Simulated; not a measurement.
## 1T-HfS2 bilayer, AA: dipole of the cell against applied field, fitted and tested on a withheld row

System: 1T-HfS2 bilayer, AA, 4 S and 2 Hf in the cell. Cell as run: a = 3.432, b = 3.432, c = 26.347 Å, angles 90.0, 90.0, 120.0°, 6 atoms. From the study “1T-HfS2 bilayer (AA) in a perpendicular field”.

Method: plane-wave DFT, RPBE-D3(BJ), built-in PAW (set soft_1); response to a field along the normal, atoms held; PAW set soft_1. The program's warnings: xc potential rough in thin density. Semilocal functionals give gaps that are too small, and excitons are not included. Spin-orbit coupling is left out, which matters for the bands of elements this heavy. RPBE with D3(BJ) overbinds, and the relaxed cell is some per cent too small.

The table, with one value held back:

| applied field (V/Å) | dipole of the cell (e·Å) |
| --- | --- |
| -0.25 | -0.1368 |
| -0.03 | -0.0164 |
| 0 | 0.0000 |
| 0.03 | 0.0164 |
| 0.15 | ? |
| 0.25 | 0.1368 |

Fit the rows given and predict the dipole of the cell at applied field = 0.15 V/Å.

**Law.** In a weak field the induced dipole is proportional to the field, so the points should lie on a straight line whose intercept is the permanent dipole. In symbols, p = c0 + c1 F, with dipole of the cell in e·Å.

**Fit.** Least squares on 5 rows: the means are 0 for F and 0 for the value; the sums about the means are Sxx = 0.1268 and Sxy = 0.069384. So c1 = Sxy/Sxx = 0.547192 and c0 = 0 − c1 × 0 = 0.

| applied field (V/Å) | computed | fit | computed − fit |
| --- | --- | --- | --- |
| -0.25 | -0.1368 | -0.13680 | 0.00000 |
| -0.03 | -0.0164 | -0.01642 | 0.00002 |
| 0 | 0.0000 | 0.00000 | 0.00000 |
| 0.03 | 0.0164 | 0.01642 | -0.00002 |
| 0.25 | 0.1368 | 0.13680 | 0.00000 |

The slope, 0.547 e Å²/V, is the response of the cell; times 14.40 eV Å it is a polarisability volume α of 7.88 Å³. Over the cell's area of 10.2 Å², 4πα/A = 9.71 Å, which in a slab model is d (1 − 1/ε).

**Prediction.** At applied field = 0.15 V/Å the law predicts 0.08208 e·Å. The computed value is 0.0821 e·Å, within one unit of its last digit of the prediction. The row lies between fitted rows, so this is an interpolation. The miss is of the size of the rounding of the printed values.

Wall times in the study that this comes from, which may hold more runs than are used here (RPBE-D3(BJ), HfS2, 6 atoms, k-mesh 18×18×1, cutoff 420 eV), all on 4 threads of Arm Neoverse V1, shared host:

| run | runs | wall time |
| --- | --- | --- |
| SCF, bands and DOS | 2 | 38 to 40 s each |
| SCF and bands | 4 | 25 to 28 s each |

[Hosts, paths, dates, database ids (printed as entryN), source tags and the programs' standing remarks are cut or masked in the printed files.]

[Maps of the electrostatic potential energy from the program leave out the sawtooth potential of an applied field or a dipole correction, so their vacuum need not be flat; planar profiles and work functions include it.]
